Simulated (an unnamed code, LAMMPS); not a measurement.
# Li+ triflate in propylene carbonate and dimethoxyethane at 290 K (166 atoms): cost and accuracy of settings, part 2 of 4

One fixed geometry of Li+ triflate in propylene carbonate and dimethoxyethane at 290 K (166 atoms) is solved on a ladder of settings. A setting counts as converged where the r.m.s. difference of forces stays under 1 % of the r.m.s. force.

unnamed code; Kohn-Sham DFT, PBE+D4, PAW (set soft_2), plane waves.

The cell: 42 C, 30 O, 84 H, 2 S, 6 F and 2 Li. The network of contacts between molecules at the start is that of the classical potential that made the cell. The density was typed from a rule of thumb and may lie off the real one at this temperature. Sampling is at Γ alone, for a cell whose shortest periodic width is 12 Å.

So far. Step 4 (Functional PBEsol+D4): Forces differ from the reference by 149 meV/Å r.m.s., 16 % of their size; the pressure by -0.77 GPa and the gap by -0.066 eV.

## 5. Support functions high

With localised support functions most steps grow linearly with size, though the diagonalisation grows faster unless the density matrix is cut; this run measures error and cost at this size.

This step: Kohn-Sham DFT, PBE+D4, PAW (set soft_2), localised support functions (high) (unnamed code).

Input file input.yaml:

```yaml
crystal:
  lattice:
    - [12.20435, 0.0, 0.0]
    - [0.0, 12.20435, 0.0]
    - [0.0, 0.0, 12.20435]
  atoms:
    [... the 166 atom lines of step 3 ...]
kpoints:
  mp_grid: { grid: [1, 1, 1] }
hamiltonian:
  xc: pbe
  dispersion: d4
scf:
  occupations: { method: fixed }
  eigensolver: { kind: { support_functions: { accuracy: high } } }
  max_iter: 150
output:
  forces: true
  stress: true
  populations: true
  dos:
    method: { smearing: { sigma: 0.08 } }
    de: 0.1
    projected: { site_lists: { C: [C], F: [F], H: [H], Li: [Li], O: [O] } }
  eigenvalues: true
```

On the command line:

```
dft run input.yaml --threads 8 --pin off --max-ram 15872MiB --backend cpu --events-out ev --progress --plain --runs-dir out
```

The program printed:

```text
Warning: scf.eigensolver.kind.support_functions: disabling space-group detection — the functions' gradient is summed over unrotated k-points, so no spatial operation reduces the k-mesh or symmetrises the density; time reversal is kept, so that k and −k are solved as one point where they differ and the mesh holds both, and exact exchange and, on two spinor components, a DFT+U term hold to it where the run has them: [...]
Warning: basis.ecutwfc = 795 eV, auto-derived: no grid that the accuracy of the support functions lays serves the files at the lower one that their records recommend; a deck with other species or settings can derive another value
settings of this run that can trade accuracy for cost: scf.eigensolver.kind.support_functions [...]
Engine: dft, x86_64-unknown-linux-gnu
Pseudopotentials: kind: paw
Pseudopotential: C, paw, valence charge 4, recommended cutoff 420 eV (normal), C.paw
Pseudopotential: O, paw, valence charge 6, recommended cutoff 420 eV (normal), O.paw
Pseudopotential: H, paw, valence charge 1, recommended cutoff 420 eV (normal), H.paw
Pseudopotential: S, paw, valence charge 6, recommended cutoff 420 eV (normal), S.paw
Pseudopotential: F, paw, valence charge 7, recommended cutoff 420 eV (normal), F.paw
Pseudopotential: Li, paw, valence charge 3, recommended cutoff 420 eV (normal), Li.paw
[... 5 lines on functional and potentials left out ...]
Error: memory limit exceeded: the `scf loop` phase needs 18.17 GiB against the run's memory maximum of 15.50 GiB; largest carriers: support functions 12.13 GiB, kept support functions 2.26 GiB, density mixer 1.20 GiB, ion tables 0.92 GiB, unmodelled-tail allowance 0.47 GiB; [...]
with nothing else changed it takes a maximum of at least 18.17 GiB, with nothing to spare, and 19.99 GiB leaves up to a tenth: --max-ram 19.99GiB where that set the maximum, else more of the term that did, and with no share typed, where 19.99 GiB is over 0.88 of the host's memory or its container's limit, [...]
```

Elapsed: 5 s, on 8 threads of Intel Xeon Platinum 8559C (Emerald Rapids), shared host; peak memory 1.1 GiB.

The run ended with an error.

The program's message: “Error: memory limit exceeded: the `scf loop` phase needs 18.17 GiB against the run's memory maximum of 15.50 GiB; largest carriers: support functions 12.13 GiB, kept support functions 2.26 GiB, densit …”

The refusal is over memory: the job needs 18.17 GiB where 15.50 GiB were allowed.

## 6. Support functions high

After the refusal for memory the run is tried again with basis.xc_grid typed, in the hope of saving memory. Against the reference, the basis becomes support functions and the exchange-correlation grid changes.

input.yaml: that of step 5 with these lines changed.

```diff
@@ -25 +25,3 @@
   eigenvalues: true
+basis:
+  xc_grid: 1
```

The program printed:

```text
Warning: scf.eigensolver.kind.support_functions: disabling space-group detection — the functions' gradient is summed over unrotated k-points, so no spatial operation reduces the k-mesh or symmetrises the density; time reversal is kept, so that k and −k are solved as one point where they differ and the mesh holds both, and exact exchange and, on two spinor components, a DFT+U term hold to it where the run has them: [...]
Warning: basis.ecutwfc = 795 eV, auto-derived: no grid that the accuracy of the support functions lays serves the files at the lower one that their records recommend; a deck with other species or settings can derive another value
Warning: support functions under the default level of basis.xc_grid: at basis.xc_grid: 1 exchange and correlation are summed on fewer points, where forces can miss the bounds of the functions' level; take no difference of energies between a run at 1 and one at another level, and run at basis.xc_grid: [...]
settings of this run that can trade accuracy for cost: scf.eigensolver.kind.support_functions [...]
Engine: dft, x86_64-unknown-linux-gnu
Pseudopotentials: kind: paw
Pseudopotential: C, paw, valence charge 4, recommended cutoff 420 eV (normal), C.paw
Pseudopotential: O, paw, valence charge 6, recommended cutoff 420 eV (normal), O.paw
Pseudopotential: H, paw, valence charge 1, recommended cutoff 420 eV (normal), H.paw
Pseudopotential: S, paw, valence charge 6, recommended cutoff 420 eV (normal), S.paw
Pseudopotential: F, paw, valence charge 7, recommended cutoff 420 eV (normal), F.paw
Pseudopotential: Li, paw, valence charge 3, recommended cutoff 420 eV (normal), Li.paw
[... 5 lines on functional and potentials left out ...]
Error: memory limit exceeded: the `scf loop` phase needs 18.07 GiB against the run's memory maximum of 15.50 GiB; largest carriers: support functions 12.13 GiB, kept support functions 2.26 GiB, density mixer 1.20 GiB, iteration grids 0.76 GiB, ion tables 0.56 GiB; wavefunction blocks cannot be spilled: a run on support functions holds no wavefunction block
with nothing else changed it takes a maximum of at least 18.08 GiB, with nothing to spare, and 19.88 GiB leaves up to a tenth: --max-ram 19.88GiB where that set the maximum, else more of the term that did, and with no share typed, where 19.88 GiB is over 0.88 of the host's memory or its container's limit, [...]
```

Wall time 5.2 s (8 threads); peak memory 1.1 GiB.

The run ended with an error.

The program's message: “Error: memory limit exceeded: the `scf loop` phase needs 18.07 GiB against the run's memory maximum of 15.50 GiB; largest carriers: support functions 12.13 GiB, kept support functions 2.26 GiB, densit …”

The refusal is over memory: the job needs 18.07 GiB where 15.50 GiB were allowed.

## 7. Functional LDA (no dispersion)

LDA has no gradient correction and tends to overbind. Besides, the dispersion term is dropped.

This step: Kohn-Sham DFT, LDA, PAW (set soft_2), plane waves (unnamed code).

input.yaml, the sections that differ from step 6:

```yaml
hamiltonian:
  xc: lda
scf:
  occupations: { method: fixed }
output:
  forces: true
  stress: true
  populations: intrinsic
  dos:
    method: { smearing: { sigma: 0.15 } }
    de: 0.1
    projected: { site_lists: { C: [C], F: [F], H: [H], Li: [Li], O: [O] } }
  eigenvalues: true
# crystal, kpoints: as in step 6
# basis: removed
```

The program printed:

```text
[...]
Crystal: 166 atoms, lattice volume = 1817.791 Å³
Basis set: ecut = 420 eV, 35513 PW (Γ)
Bands: 412, of which v1, the nominal top of the filled ones, is band 246 counted from 1 (245 counted from 0)
Symmetry: 1 space group operations
[...]
k-points: 1
[...]
SCF iter   1: F=—  HF=-35060.434415 eV  |F-HF|=—  |Δ(HF+E_count)|=         —  Δρ=1.01e-2  dr2=1.47e0  ethr=1.77e-3  ⟨swp⟩=4.0  Hψ=1525  notcnv=0  defer=164
[...]
SCF iter  11: F=—  HF=-35059.914418 eV  |F-HF|=—  |Δ(HF+E_count)|=   4.60e-7  Δρ=2.43e-6  dr2=1.09e-7  ethr=2.03e-11  ⟨swp⟩=17.0  Hψ=3061  notcnv=0
SCF iter  12: F=-35059.914419 eV  HF=-35059.914419 eV  |F-HF|=1.72e-8  |Δ(HF+E_count)|=   6.68e-8  Δρ=6.92e-7  dr2=1.04e-8  ethr=2.03e-11  ⟨swp⟩=4.0  Hψ=1004  notcnv=0
SCF 1 converged in 12 iterations: F = -35059.914419 eV  dr2 = 1.04e-8
[...]
SCF converged after 12 iterations
Free energy (F): -35059.914419 eV
[...]
Internal energy: -35059.914419 eV  (E = F + TS)
E sigma→0 (E₀):  -35059.914419 eV
Fermi energy:    -0.598848 eV
[...]
Σ components = -35059.914419   (vs F -35059.914419, Δ=0.00e0)
--- Forces (eV/Å), atoms counted from 1 ---
  atom   1  C      1.18217113     0.09988720    -2.10804137
  atom   2  O     -0.39439717    -1.62605296     1.78636718
  atom   3  C     -0.23483865    -1.12167408    -2.08206024
  atom   4  C     -0.61682711     0.80071230     1.79400726
[...]
atom 166  Li    -0.87613956     0.00846198     0.01682685
  max |Σ_I F_I| component: 1.16e-4 eV/Å
--- Stress (GPa, compression-positive) ---
       -0.297565      -0.263483      -0.140503
       -0.263483      -1.767229       0.134176
       -0.140503       0.134176      -1.271951
  P = ⅓ Tr σ = -1.1122 GPa (-11.122 kbar)
--- Band table (eV) ---
[...]
--- intrinsic populations: 166 sites ---
  site symbol       q [e]
     0      C      4.3284
     1      O      6.3852
     2      C      4.1463
[...]
165     Li      2.2606
  spilling = 0.000000 (of n_electrons = 492.000000)
```

Elapsed: 8.2 s, on 8 threads; peak memory 2.4 GiB.

Keys that differ from the reference: hamiltonian.dispersion removed and hamiltonian.xc = "lda".

Forces differ from the reference by 310 meV/Å r.m.s., 33 % of their size; the pressure by -2.4 GPa and the gap by -0.19 eV.

## 8. Dispersion D3(BJ)+ATM

One dispersion term is swapped for another; the reference holds D4. Such a term doesn't depend on the density, so the levels stay.

This step: Kohn-Sham DFT, PBE+D3(BJ) with three-body term, PAW (set soft_2), plane waves (unnamed code).

input.yaml, the sections that differ from step 7:

```yaml
hamiltonian:
  xc: pbe
  dispersion: d3bjatm
output:
  forces: true
  stress: true
  populations: true
  dos:
    method: { smearing: { sigma: 0.1 } }
    de: 0.1
    projected: { site_lists: { C: [C], F: [F], H: [H], Li: [Li], O: [O] } }
  eigenvalues: true
# crystal, kpoints, scf: as in step 7
```

The program printed:

```text
[...]
Crystal: 166 atoms, lattice volume = 1817.791 Å³
Basis set: ecut = 420 eV, 35513 PW (Γ), exchange–correlation on 180×180×180 points (8 copies of the dense FFT grid, shifted against one another)
Bands: 412, of which v1, the nominal top of the filled ones, is band 246 counted from 1 (245 counted from 0)
Symmetry: 1 space group operations
[...]
k-points: 1
[...]
SCF iter   1: F=—  HF=-35954.814134 eV  |F-HF|=—  |Δ(HF+E_count)|=         —  Δρ=5.43e-3  dr2=6.66e-1  ethr=1.77e-3  ⟨swp⟩=4.0  Hψ=1534  notcnv=0  defer=164
[...]
SCF iter  10: F=—  HF=-35954.667651 eV  |F-HF|=—  |Δ(HF+E_count)|=   1.24e-7  Δρ=2.42e-6  dr2=1.24e-7  ethr=1.33e-10  ⟨swp⟩=2.0  Hψ=478  notcnv=0  defer=163
SCF iter  11: F=-35954.667651 eV  HF=-35954.667651 eV  |F-HF|=3.43e-8  |Δ(HF+E_count)|=   2.87e-8  Δρ=1.56e-6  dr2=4.16e-8  ethr=2.03e-11  ⟨swp⟩=17.0  Hψ=3058  notcnv=0
SCF 1 converged in 11 iterations: F = -35954.667651 eV  dr2 = 4.16e-8
[...]
SCF converged after 11 iterations
Free energy (F): -35954.667651 eV
[...]
Internal energy: -35954.667651 eV  (E = F + TS)
E sigma→0 (E₀):  -35954.667651 eV
Fermi energy:    -0.419721 eV
[...]
Σ components = -35954.667651   (vs F -35954.667651, Δ=0.00e0)
--- Forces (eV/Å), atoms counted from 1 ---
  atom   1  C      0.39300826     0.29294757    -2.17077926
  atom   2  O     -0.07453532    -1.28299937     1.66140129
  atom   3  C     -0.67745274    -1.57424722    -1.48364417
  atom   4  C     -0.64690545    -0.02053720     1.40050290
[...]
atom 166  Li    -0.89451488    -0.00470494     0.04900074
  max |Σ_I F_I| component: 8.58e-5 eV/Å
--- Stress (GPa, compression-positive) ---
        2.203246      -0.130767      -0.250286
       -0.130767       0.746840       0.046794
       -0.250286       0.046793       1.058290
  P = ⅓ Tr σ = 1.3361 GPa (13.361 kbar)
--- Band table (eV) ---
[...]
--- Löwdin populations: 166 sites ---
  site symbol       q [e]
     0      C      4.2272
     1      O      6.3438
     2      C      4.0648
[...]
165     Li      2.2431
  spilling = 0.013873 (of n_electrons = 492.000000)
```

Elapsed: 9.2 s, on 8 threads; peak memory 2.6 GiB; 66 s of CPU time.

Forces differ from the reference by 9.5 meV/Å r.m.s., 1.0 % of their size; the pressure by +0.022 GPa.

## 9. Cutoff 500 eV

A higher cutoff tests whether the basis of the reference is converged. It goes from 420 to 500 eV.

This step: Kohn-Sham DFT, PBE+D4, PAW (set soft_2), plane waves (unnamed code).

input.yaml, the sections that differ from step 8:

```yaml
hamiltonian:
  xc: pbe
  dispersion: d4
output:
  forces: true
  stress: true
  populations: true
  dos:
    method: { smearing: { sigma: 0.08 } }
    de: 0.1
    projected: { site_lists: { C: [C], F: [F], H: [H], Li: [Li], O: [O] } }
  eigenvalues: true
basis:
  ecutwfc: "500 eV"
# crystal, kpoints, scf: as in step 8
```

The program printed:

```text
[...]
Crystal: 166 atoms, lattice volume = 1817.791 Å³
Basis set: ecut = 500 eV, 46297 PW (Γ), exchange–correlation on 180×180×180 points (8 copies of the dense FFT grid, shifted against one another)
Bands: 412, of which v1, the nominal top of the filled ones, is band 246 counted from 1 (245 counted from 0)
Symmetry: 1 space group operations
[...]
k-points: 1
[...]
SCF iter   1: F=—  HF=-35955.302601 eV  |F-HF|=—  |Δ(HF+E_count)|=         —  Δρ=5.51e-3  dr2=6.70e-1  ethr=1.77e-3  ⟨swp⟩=4.0  Hψ=1534  notcnv=0  defer=164
[...]
SCF iter  10: F=—  HF=-35955.154966 eV  |F-HF|=—  |Δ(HF+E_count)|=   1.34e-7  Δρ=2.47e-6  dr2=1.26e-7  ethr=1.29e-10  ⟨swp⟩=2.0  Hψ=475  notcnv=0  defer=163
SCF iter  11: F=-35955.154966 eV  HF=-35955.154966 eV  |F-HF|=3.31e-8  |Δ(HF+E_count)|=   3.36e-8  Δρ=1.52e-6  dr2=3.98e-8  ethr=2.03e-11  ⟨swp⟩=17.0  Hψ=2903  notcnv=0
SCF 1 converged in 11 iterations: F = -35955.154966 eV  dr2 = 3.98e-8
[...]
SCF converged after 11 iterations
Free energy (F): -35955.154966 eV
[...]
Internal energy: -35955.154966 eV  (E = F + TS)
E sigma→0 (E₀):  -35955.154966 eV
Fermi energy:    -0.420480 eV
[...]
Σ components = -35955.154966   (vs F -35955.154966, Δ=0.00e0)
--- Forces (eV/Å), atoms counted from 1 ---
  atom   1  C      0.39015638     0.29766795    -2.17449171
  atom   2  O     -0.06857238    -1.27908469     1.65620392
  atom   3  C     -0.68209205    -1.57713534    -1.47648360
  atom   4  C     -0.64357161    -0.02584474     1.39444362
[...]
atom 166  Li    -0.89856508    -0.00888173     0.03739844
  max |Σ_I F_I| component: 8.79e-5 eV/Å
--- Stress (GPa, compression-positive) ---
        2.175566      -0.141185      -0.253546
       -0.141185       0.702086       0.047853
       -0.253545       0.047852       1.019676
  P = ⅓ Tr σ = 1.2991 GPa (12.991 kbar)
--- Band table (eV) ---
[...]
--- Löwdin populations: 166 sites ---
  site symbol       q [e]
     0      C      4.2271
     1      O      6.3432
     2      C      4.0648
[...]
165     Li      2.2433
  spilling = 0.013887 (of n_electrons = 492.000000)
```

It took 11 s on 8 threads; peak memory 3.1 GiB; 77 s of CPU time.

Forces differ from the reference by 4.4 meV/Å r.m.s., 0.47 % of their size, within a tolerance of 1 %; the energy by -3.0 meV/atom.

(Part 2 of 4 ends here.)

[Logs are printed without paths, hosts, clocks, repeated set-up lines and the standing remarks that a program may print on its own settings, such as how far it seeks lower states.]

[Hosts, paths, dates, database ids (printed as entryN), source tags and the programs' standing remarks are cut or masked in the printed files.]
